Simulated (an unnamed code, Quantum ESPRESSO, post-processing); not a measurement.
# 1T-MgBr2, layer by layer, part 3 of 7

Wanted: polarisability and band edges of 1T-MgBr2, layer by layer.

Quantum ESPRESSO 7.5; plane-wave DFT, LDA, GBRV ultrasoft pseudopotentials; geometry by the unnamed code with PAW datasets.

So far. Step 3 (Self-consistent run, 1 layer: no field): The run needed 10 iterations to bring the estimated error under 1e-09 Ry; the largest force on any atom, held or free, is 0.33 eV/Å. Step 6 (Potential by pp.x, 1 layer): The slope in the vacuum is 0.100 eV/Å for an applied 0.10 V/Å, as it should be.

### Step 7. Bands along a path, 1 layer: no field

A bands run reads the converged density and follows the path given under K_POINTS.

The input, n1.f0.bands.in:

```
&control
  prefix = 'n1.f0.bands'
  outdir = './out'
  pseudo_dir = './pseudo'
  calculation = 'bands'
  tefield = .true.
  dipfield = .true.
/
&system
  ibrav = 0
  nat = 3
  ntyp = 2
  ecutwfc = 40
  ecutrho = 200
  occupations = 'smearing'
  smearing = 'fd'
  degauss = 0.004
  edir = 3
  emaxpos = 0.97
  eopreg = 0.04
  eamp = 0.0
  nbnd = 16
/
&electrons
  conv_thr = 1e-07
  mixing_beta = 0.4
  electron_maxstep = 120
  mixing_mode = 'local-TF'
/
ATOMIC_SPECIES
  Br  79.9040  br_lda_v1.4.uspp.F.UPF
  Mg  24.3050  mg_lda_v1.4.uspp.F.UPF
CELL_PARAMETERS angstrom
  3.88135694639475 0.00000000000000 -0.00000000000000
  -1.94067847319738 3.36135371673305 0.00000000000000
  -0.00000000000000 0.00000000000000 19.47621236300000
ATOMIC_POSITIONS crystal
  Br  0.666666666667 0.333333333333 0.422622824544
  Mg  -0.000000000000 -0.000000000000 0.499999901540
  Br  0.333333333333 0.666666666667 0.577377273916
K_POINTS crystal_b
4
  0.0000000000 0.0000000000 0.0000000000 12
  0.5000000000 0.0000000000 0.0000000000 12
  0.3333333333 0.3333333333 0.0000000000 12
  0.0000000000 0.0000000000 0.0000000000 1
```

The run is started by

```sh
cp -r out/n1.f0.save out/n1.f0.bands.save
cp out/n1.f0.xml out/n1.f0.bands.xml
OMP_NUM_THREADS=1 mpirun -n 4 pw.x -nk 4 -in n1.f0.bands.in > n1.f0.bands.out
```

What it wrote:

```text
[banner, memory and clock lines left out]
Program PWSCF v.7.5 starts

          URL

     Presently no symmetry can be used with electric field

     Atomic positions and unit cell read from directory:
     ./out/n1.f0.bands.save/

     G-vector sticks info

     bravais-lattice index     =            0
     lattice parameter (alat)  =       7.3347  a.u.
     unit-cell volume          =    1714.7425 (a.u.)^3
     number of atoms/cell      =            3
     number of atomic types    =            2
     number of electrons       =        24.00
     number of Kohn-Sham states=           16
     kinetic-energy cutoff     =      40.0000  Ry
     charge density cutoff     =     200.0000  Ry
     Exchange-correlation=  SLA  PZ   NOGX NOGC
                           (   1   1   0   0   0   0   0)

     celldm(1)=   7.334702  celldm(2)=   0.000000  celldm(3)=   0.000000
     celldm(4)=   0.000000  celldm(5)=   0.000000  celldm(6)=   0.000000

     crystal axes: (cart. coord. in units of alat)
               a(1) = (   1.000000   0.000000  -0.000000 )
               a(2) = (  -0.500000   0.866025   0.000000 )
               a(3) = (  -0.000000   0.000000   5.017887 )

     reciprocal axes: (cart. coord. in units 2 pi/alat)
               b(1) = (  1.000000  0.577350  0.000000 )
               b(2) = ( -0.000000  1.154701 -0.000000 )
               b(3) = (  0.000000  0.000000  0.199287 )

     PseudoPot. # 1 for Br read from file:
     ./pseudo/br_lda_v1.4.uspp.F.UPF
     Pseudo is Ultrasoft + core correction, Zval =  7.0
     Generated by new atomic code, or converted to UPF format
     Using radial grid of  879 points,  6 beta functions with:
                l(1) =   0
                l(2) =   0
                l(3) =   1
                l(4) =   1
                l(5) =   2
                l(6) =   2
     Q(r) pseudized with  8 coefficients,  rinner =    1.100   1.100   1.100
                                                       1.100   1.100

     PseudoPot. # 2 for Mg read from file:
     ./pseudo/mg_lda_v1.4.uspp.F.UPF
     Pseudo is Ultrasoft, Zval = 10.0
     Generated by new atomic code, or converted to UPF format
     Using radial grid of  821 points,  7 beta functions with:
                l(1) =   0
                l(2) =   0
                l(3) =   0
                l(4) =   1
                l(5) =   1
                l(6) =   2
                l(7) =   2
     Q(r) pseudized with  8 coefficients,  rinner =    1.200   1.200   1.200
                                                       1.200   1.200

     atomic species   valence    mass     pseudopotential
     Br                7.00    79.90400     Br( 1.00)
     Mg               10.00    24.30500     Mg( 1.00)

     No symmetry found

   Cartesian axes

     site n.     atom                  positions (alat units)
         1        Br     tau(   1) = (   0.5000000   0.2886751   2.1206738  )
         2        Mg     tau(   2) = (   0.0000000   0.0000000   2.5089432  )
         3        Br     tau(   3) = (  -0.0000000   0.5773503   2.8972142  )

     number of k points=    37  Fermi-Dirac smearing, width (Ry)=  0.0040
                       cart. coord. in units 2pi/alat
        k(    1) = (   0.0000000   0.0000000   0.0000000), wk =   0.0540541
        k(    2) = (   0.0416667   0.0240563   0.0000000), wk =   0.0540541
        k(    3) = (   0.0833333   0.0481125   0.0000000), wk =   0.0540541
        k(    4) = (   0.1250000   0.0721688   0.0000000), wk =   0.0540541
        k(    5) = (   0.1666667   0.0962250   0.0000000), wk =   0.0540541
        k(    6) = (   0.2083333   0.1202813   0.0000000), wk =   0.0540541
        k(    7) = (   0.2500000   0.1443376   0.0000000), wk =   0.0540541
        k(    8) = (   0.2916667   0.1683938   0.0000000), wk =   0.0540541
        k(    9) = (   0.3333333   0.1924501   0.0000000), wk =   0.0540541
        k(   10) = (   0.3750000   0.2165064   0.0000000), wk =   0.0540541
        k(   11) = (   0.4166667   0.2405626   0.0000000), wk =   0.0540541
        k(   12) = (   0.4583333   0.2646189   0.0000000), wk =   0.0540541
        k(   13) = (   0.5000000   0.2886751   0.0000000), wk =   0.0540541
        k(   14) = (   0.4861111   0.3127314   0.0000000), wk =   0.0540541
        k(   15) = (   0.4722222   0.3367877   0.0000000), wk =   0.0540541
        k(   16) = (   0.4583333   0.3608439   0.0000000), wk =   0.0540541
        k(   17) = (   0.4444444   0.3849002   0.0000000), wk =   0.0540541
        k(   18) = (   0.4305556   0.4089564   0.0000000), wk =   0.0540541
        k(   19) = (   0.4166667   0.4330127   0.0000000), wk =   0.0540541
        k(   20) = (   0.4027778   0.4570690   0.0000000), wk =   0.0540541
        k(   21) = (   0.3888889   0.4811252   0.0000000), wk =   0.0540541
        k(   22) = (   0.3750000   0.5051815   0.0000000), wk =   0.0540541
        k(   23) = (   0.3611111   0.5292377   0.0000000), wk =   0.0540541
        k(   24) = (   0.3472222   0.5532940   0.0000000), wk =   0.0540541
        k(   25) = (   0.3333333   0.5773503   0.0000000), wk =   0.0540541
        k(   26) = (   0.3055556   0.5292377   0.0000000), wk =   0.0540541
        k(   27) = (   0.2777778   0.4811252   0.0000000), wk =   0.0540541
        k(   28) = (   0.2500000   0.4330127   0.0000000), wk =   0.0540541
        k(   29) = (   0.2222222   0.3849002   0.0000000), wk =   0.0540541
        k(   30) = (   0.1944444   0.3367877   0.0000000), wk =   0.0540541
        k(   31) = (   0.1666667   0.2886751   0.0000000), wk =   0.0540541
        k(   32) = (   0.1388889   0.2405626   0.0000000), wk =   0.0540541
        k(   33) = (   0.1111111   0.1924501   0.0000000), wk =   0.0540541
        k(   34) = (   0.0833333   0.1443376   0.0000000), wk =   0.0540541
        k(   35) = (   0.0555556   0.0962250   0.0000000), wk =   0.0540541
        k(   36) = (   0.0277778   0.0481125   0.0000000), wk =   0.0540541
        k(   37) = (   0.0000000   0.0000000   0.0000000), wk =   0.0540541

     Dense  grid:    81957 G-vectors     FFT dimensions: (  36,  36, 180)

     Smooth grid:    58715 G-vectors     FFT dimensions: (  30,  30, 150)

     The potential is recalculated from file :
     ./out/n1.f0.bands.save/charge-density

     negative rho (up, down):  6.032E-05 0.000E+00

     Adding external electric field

     Computed dipole along edir(3) :
        Dipole               -0.0000 Ry au,         -0.0000 Debye
        Dipole field         -0.0000 Ry au,

        Potential amp.        0.0000 Ry
        Total length         35.3325 bohr

     Starting wfcs are   13 randomized atomic wfcs +    3 random wfcs

     Band Structure Calculation
     Davidson diagonalization with overlap

     ethr =  4.17E-10,  avg # of iterations = 36.9

     End of band structure calculation

          k = 0.0000 0.0000 0.0000 (  7365 PWs)   bands (ev):

   -78.0090 -45.4379 -45.4354 -45.4354 -18.0716 -17.5783  -7.2961  -4.9592
    -4.8550  -4.8550  -4.5393  -4.5393  -0.0212   1.2279   2.7186   2.7530

          k = 0.0417 0.0241 0.0000 (  7371 PWs)   bands (ev):

   -78.0090 -45.4379 -45.4355 -45.4354 -18.0641 -17.5742  -7.2888  -5.0288
    -4.8730  -4.8461  -4.5963  -4.5432   0.0532   1.3016   2.7362   2.7681

          k = 0.0833 0.0481 0.0000 (  7371 PWs)   bands (ev):

   -78.0090 -45.4378 -45.4356 -45.4355 -18.0417 -17.5625  -7.2680  -5.2078
    -4.9233  -4.8470  -4.7432  -4.5564   0.2572   1.5067   2.7826   2.8121

          k = 0.1250 0.0722 0.0000 (  7361 PWs)   bands (ev):

   -78.0090 -45.4378 -45.4358 -45.4355 -18.0054 -17.5438  -7.2380  -5.4658
    -4.9977  -4.9891  -4.8152  -4.5813   0.5437   1.7905   2.8348   2.8821

          k = 0.1667 0.0962 0.0000 (  7349 PWs)   bands (ev):

   -78.0090 -45.4378 -45.4361 -45.4356 -17.9569 -17.5197  -7.2069  -5.7704
    -5.2250  -5.0872  -4.8192  -4.6181   0.8541   2.0377   2.8838   2.9764

          k = 0.2083 0.1203 0.0000 (  7351 PWs)   bands (ev):

   -78.0090 -45.4377 -45.4364 -45.4357 -17.8984 -17.4923  -7.1889  -6.0876
    -5.4521  -5.1835  -4.8250  -4.6645   1.1205   2.0950   2.9928   3.1305

          k = 0.2500 0.1443 0.0000 (  7335 PWs)   bands (ev):

   -78.0090 -45.4377 -45.4367 -45.4358 -17.8329 -17.4638  -7.2050  -6.3865
    -5.6360  -5.2799  -4.8380  -4.7166   1.2569   2.0464   3.0773   3.3701

          k = 0.2917 0.1684 0.0000 (  7355 PWs)   bands (ev):

   -78.0089 -45.4376 -45.4371 -45.4358 -17.7636 -17.4370  -7.2760  -6.6417
    -5.7516  -5.3704  -4.8612  -4.7699   1.2160   2.0408   3.1057   3.5947

          k = 0.3333 0.1925 0.0000 (  7333 PWs)   bands (ev):

   -78.0089 -45.4376 -45.4374 -45.4359 -17.6947 -17.4146  -7.4008  -6.8422
    -5.7911  -5.4505  -4.8961  -4.8201   1.0751   2.0590   3.0633   3.8045

          k = 0.3750 0.2165 0.0000 (  7307 PWs)   bands (ev):

   -78.0089 -45.4377 -45.4375 -45.4360 -17.6304 -17.3989  -7.5459  -6.9943
    -5.7704  -5.5164  -4.9416  -4.8633   0.9214   2.0666   2.9689   3.9670

          k = 0.4167 0.2406 0.0000 (  7296 PWs)   bands (ev):

   -78.0089 -45.4379 -45.4375 -45.4360 -17.5758 -17.3911  -7.6724  -7.1048
    -5.7181  -5.5653  -4.9923  -4.8964   0.7952   2.0669   2.8659   4.0273

          k = 0.4583 0.2646 0.0000 (  7298 PWs)   bands (ev):

   -78.0089 -45.4380 -45.4374 -45.4361 -17.5373 -17.3899  -7.7560  -7.1730
    -5.6660  -5.5954  -5.0360  -4.9171   0.7143   2.0670   2.7895   4.0366

          k = 0.5000 0.2887 0.0000 (  7324 PWs)   bands (ev):

   -78.0089 -45.4380 -45.4374 -45.4361 -17.5228 -17.3908  -7.7850  -7.1961
    -5.6439  -5.6056  -5.0541  -4.9242   0.6865   2.0673   2.7615   4.0361

          k = 0.4861 0.3127 0.0000 (  7296 PWs)   bands (ev):

   -78.0089 -45.4380 -45.4374 -45.4361 -17.5217 -17.3905  -7.7804  -7.1919
    -5.6450  -5.6294  -5.0483  -4.9366   0.7094   2.0943   2.7752   4.0440

          k = 0.4722 0.3368 0.0000 (  7304 PWs)   bands (ev):

   -78.0089 -45.4380 -45.4374 -45.4361 -17.5182 -17.3896  -7.7667  -7.1791
    -5.6962  -5.6491  -5.0340  -4.9718   0.7756   2.1734   2.8171   4.0678

          k = 0.4583 0.3608 0.0000 (  7314 PWs)   bands (ev):

   -78.0089 -45.4380 -45.4374 -45.4362 -17.5126 -17.3884  -7.7441  -7.1580
    -5.7960  -5.6586  -5.0241  -5.0175   0.8779   2.2992   2.8887   4.1083

          k = 0.4444 0.3849 0.0000 (  7326 PWs)   bands (ev):

   -78.0089 -45.4379 -45.4374 -45.4363 -17.5049 -17.3869  -7.7129  -7.1289
    -5.9189  -5.6783  -5.0841  -5.0036   1.0050   2.4633   2.9921   4.1667

          k = 0.4306 0.4090 0.0000 (  7326 PWs)   bands (ev):

   -78.0089 -45.4379 -45.4374 -45.4364 -17.4954 -17.3854  -7.6736  -7.0925
    -6.0562  -5.7140  -5.1401  -4.9945   1.1433   2.6539   3.1277   4.2115

          k = 0.4167 0.4330 0.0000 (  7292 PWs)   bands (ev):

   -78.0089 -45.4378 -45.4374 -45.4365 -17.4844 -17.3843  -7.6273  -7.0495
    -6.2004  -5.7709  -5.1810  -4.9913   1.2788   2.8565   3.2882   4.0779

          k = 0.4028 0.4571 0.0000 (  7290 PWs)   bands (ev):

   -78.0089 -45.4377 -45.4374 -45.4366 -17.4722 -17.3839  -7.5751  -7.0011
    -6.3448  -5.8479  -5.2014  -4.9943   1.3994   3.0541   3.4421   4.0133

          k = 0.3889 0.4811 0.0000 (  7284 PWs)   bands (ev):

   -78.0089 -45.4377 -45.4374 -45.4367 -17.4592 -17.3846  -7.5190  -6.9495
    -6.4828  -5.9375  -5.2029  -5.0036   1.4969   3.2290   3.5200   4.0860

          k = 0.3750 0.5052 0.0000 (  7292 PWs)   bands (ev):

   -78.0089 -45.4376 -45.4374 -45.4369 -17.4459 -17.3870  -7.4626  -6.8979
    -6.6072  -6.0284  -5.1897  -5.0192   1.5677   3.3665   3.5173   4.2878

          k = 0.3611 0.5292 0.0000 (  7300 PWs)   bands (ev):

   -78.0089 -45.4375 -45.4374 -45.4370 -17.4326 -17.3914  -7.4115  -6.8515
    -6.7096  -6.1081  -5.1665  -5.0410   1.6123   3.4580   3.4985   4.5247

          k = 0.3472 0.5533 0.0000 (  7288 PWs)   bands (ev):

   -78.0089 -45.4374 -45.4374 -45.4371 -17.4198 -17.3982  -7.3747  -6.8178
    -6.7789  -6.1637  -5.1365  -5.0688   1.6347   3.4925   3.5021   4.7110

          k = 0.3333 0.5774 0.0000 (  7266 PWs)   bands (ev):

   -78.0089 -45.4374 -45.4372 -45.4372 -17.4079 -17.4079  -7.3614  -6.8045
    -6.8045  -6.1837  -5.1021  -5.1021   1.6407   3.5032   3.5033   4.7749

          k = 0.3056 0.5292 0.0000 (  7281 PWs)   bands (ev):

   -78.0089 -45.4374 -45.4374 -45.4370 -17.4370 -17.3888  -7.3975  -6.8346
    -6.7308  -6.1112  -5.1819  -5.0275   1.6289   3.4122   3.5505   4.6572

          k = 0.2778 0.4811 0.0000 (  7295 PWs)   bands (ev):

   -78.0089 -45.4375 -45.4374 -45.4368 -17.4804 -17.3781  -7.4412  -6.8774
    -6.5712  -5.9430  -5.2687  -4.9538   1.6172   3.2630   3.5670   4.4720

          k = 0.2500 0.4330 0.0000 (  7321 PWs)   bands (ev):

   -78.0089 -45.4375 -45.4375 -45.4366 -17.5378 -17.3778  -7.4400  -6.8750
    -6.3960  -5.7347  -5.3416  -4.8889   1.6228   3.1146   3.4793   4.2795

          k = 0.2222 0.3849 0.0000 (  7311 PWs)   bands (ev):

   -78.0089 -45.4375 -45.4374 -45.4363 -17.6073 -17.3884  -7.3880  -6.8051
    -6.2423  -5.5136  -5.3706  -4.8380   1.6433   2.9955   3.2557   4.1689

          k = 0.1944 0.3368 0.0000 (  7337 PWs)   bands (ev):

   -78.0089 -45.4375 -45.4372 -45.4361 -17.6854 -17.4089  -7.3041  -6.6629
    -6.1207  -5.3315  -5.2960  -4.8036   1.6565   2.9085   2.9635   3.9492

          k = 0.1667 0.2887 0.0000 (  7353 PWs)   bands (ev):

   -78.0089 -45.4376 -45.4369 -45.4360 -17.7673 -17.4370  -7.2247  -6.4523
    -5.9944  -5.2342  -5.0948  -4.7849   1.6039   2.7312   2.8260   3.5617

          k = 0.1389 0.2406 0.0000 (  7349 PWs)   bands (ev):

   -78.0090 -45.4377 -45.4366 -45.4358 -17.8477 -17.4696  -7.1848  -6.1847
    -5.8080  -5.1130  -4.9228  -4.7759   1.4062   2.6688   2.6689   3.2423

          k = 0.1111 0.1925 0.0000 (  7347 PWs)   bands (ev):

   -78.0090 -45.4377 -45.4362 -45.4357 -17.9216 -17.5028  -7.1905  -5.8785
    -5.5472  -4.9944  -4.8223  -4.7376   1.0775   2.3588   2.7520   3.0464

          k = 0.0833 0.1443 0.0000 (  7339 PWs)   bands (ev):

   -78.0090 -45.4378 -45.4359 -45.4356 -17.9843 -17.5332  -7.2226  -5.5609
    -5.2491  -4.8867  -4.8178  -4.6454   0.6982   1.9653   2.8303   2.9224

          k = 0.0556 0.0962 0.0000 (  7367 PWs)   bands (ev):

   -78.0090 -45.4378 -45.4357 -45.4355 -18.0319 -17.5574  -7.2594  -5.2689
    -4.9967  -4.8292  -4.7670  -4.5780   0.3406   1.5931   2.7990   2.8312

          k = 0.0278 0.0481 0.0000 (  7371 PWs)   bands (ev):

   -78.0090 -45.4379 -45.4355 -45.4355 -18.0616 -17.5729  -7.2864  -5.0496
    -4.8817  -4.8431  -4.6126  -4.5460   0.0773   1.3257   2.7418   2.7730

          k = 0.0000 0.0000 0.0000 (  7365 PWs)   bands (ev):

   -78.0090 -45.4379 -45.4354 -45.4354 -18.0716 -17.5783  -7.2961  -4.9592
    -4.8550  -4.8550  -4.5393  -4.5393  -0.0212   1.2279   2.7186   2.7530

     XML data file, pseudopotentials, collected wavefunctions

```

Numbers from this step:

```
dipole along the normal              : 0 e·Å
valence top, on the run's zero       : -4.539 eV
conduction bottom, on the run's zero : -0.02118 eV
gap by band count                    : 4.518 eV
```

Band numbers count within the set of bands kept for display. The electronic bands at the labelled points (eV, zero at the highest filled level of the SCF mesh; v1 is the highest filled band, c1 the lowest empty one):

| point | v4 | v3 | v2 | v1 | c1 | c2 |
| --- | --- | --- | --- | --- | --- | --- |
| Γ | -0.32 | -0.32 | 0.00 | 0.00 | 4.52 | 5.77 |
| halfway | -1.10 | -0.74 | -0.30 | -0.18 | 5.80 | 6.59 |
| M | -1.10 | -1.07 | -0.51 | -0.38 | 5.23 | 6.61 |
| halfway | -1.66 | -1.23 | -0.64 | -0.45 | 5.82 | 7.40 |
| K | -2.27 | -1.64 | -0.56 | -0.56 | 6.18 | 8.04 |
| halfway | -1.46 | -0.70 | -0.56 | -0.25 | 6.14 | 7.27 |
| Γ | -0.32 | -0.32 | 0.00 | 0.00 | 4.52 | 5.77 |

The electronic bands as a text plot (rows in eV, shown from -3.2 to 5.8 only):

```
    5.6 |+     +++  +++++       +++                     ++      +
    5.2 |    ++          +++++++                          ++
    4.8 |   +                                               ++
    4.5 |+++                                                  +++
    4.1 |
    3.7 |
    3.3 |
    3.0 |
    2.6 |
    2.2 |
    1.8 |
    1.4 |
    1.1 |
    0.7 |
    0.3 |
   -0.1 |*************                                ***********
   -0.4 |********************************************************
   -0.8 |   *************          *****  ************    ****
   -1.2 |      ** *******************         **      ******
   -1.6 |        *               *** *********  ********
   -1.9 |         ****              ***     ****    **
   -2.3 |             ***           ****************
   -2.7 |*************** ***********    ****    *****************
   -3.1 |               ****************    ****
         Γ                   M           K                      Γ
```

Along this path the valence top lies at Γ and the conduction bottom at Γ.

### Step 8. Polarisability from the dipole between 0 and 0.1 V/A, 1 layer

Read from the output:

* change of slope in the vacuum: 0.10000 eV/Å
* polarisability a cell: 4.545 Å³
* sheet polarisability 4πα/A: 4.378 Å

Change of the potential energy, second field less first against z:

z (Å), change of the potential energy, second field less first (eV) and a bar from the least value:
```
        0     -0.377 #######
        1     -0.655 
        2     -0.555 ##
        3     -0.455 #####
        4     -0.355 #######
        5     -0.255 ##########
        6     -0.157 ############
        7     -0.072 ##############
        8     -0.035 ###############
        9     -0.022 ###############
       10      0.009 ################
       11      0.029 ################
       12      0.047 #################
       13      0.113 ##################
       14      0.208 #####################
       15      0.307 #######################
       16      0.407 #########################
       17      0.507 ############################
       18      0.607 ##############################
       19      0.498 ###########################
```

(Part 3 of 7 ends here.)

[Logs are printed without paths, hosts, clocks, repeated set-up lines and the standing remarks that a program may print on its own settings, such as how far it seeks lower states.]

[Hosts, paths, dates, database ids (printed as entryN), source tags and the programs' standing remarks are cut or masked in the printed files.]

[Maps of the electrostatic potential energy from the unnamed code leave out the sawtooth potential of an applied field or a dipole correction, so their vacuum need not be flat; planar profiles and work functions include it.]
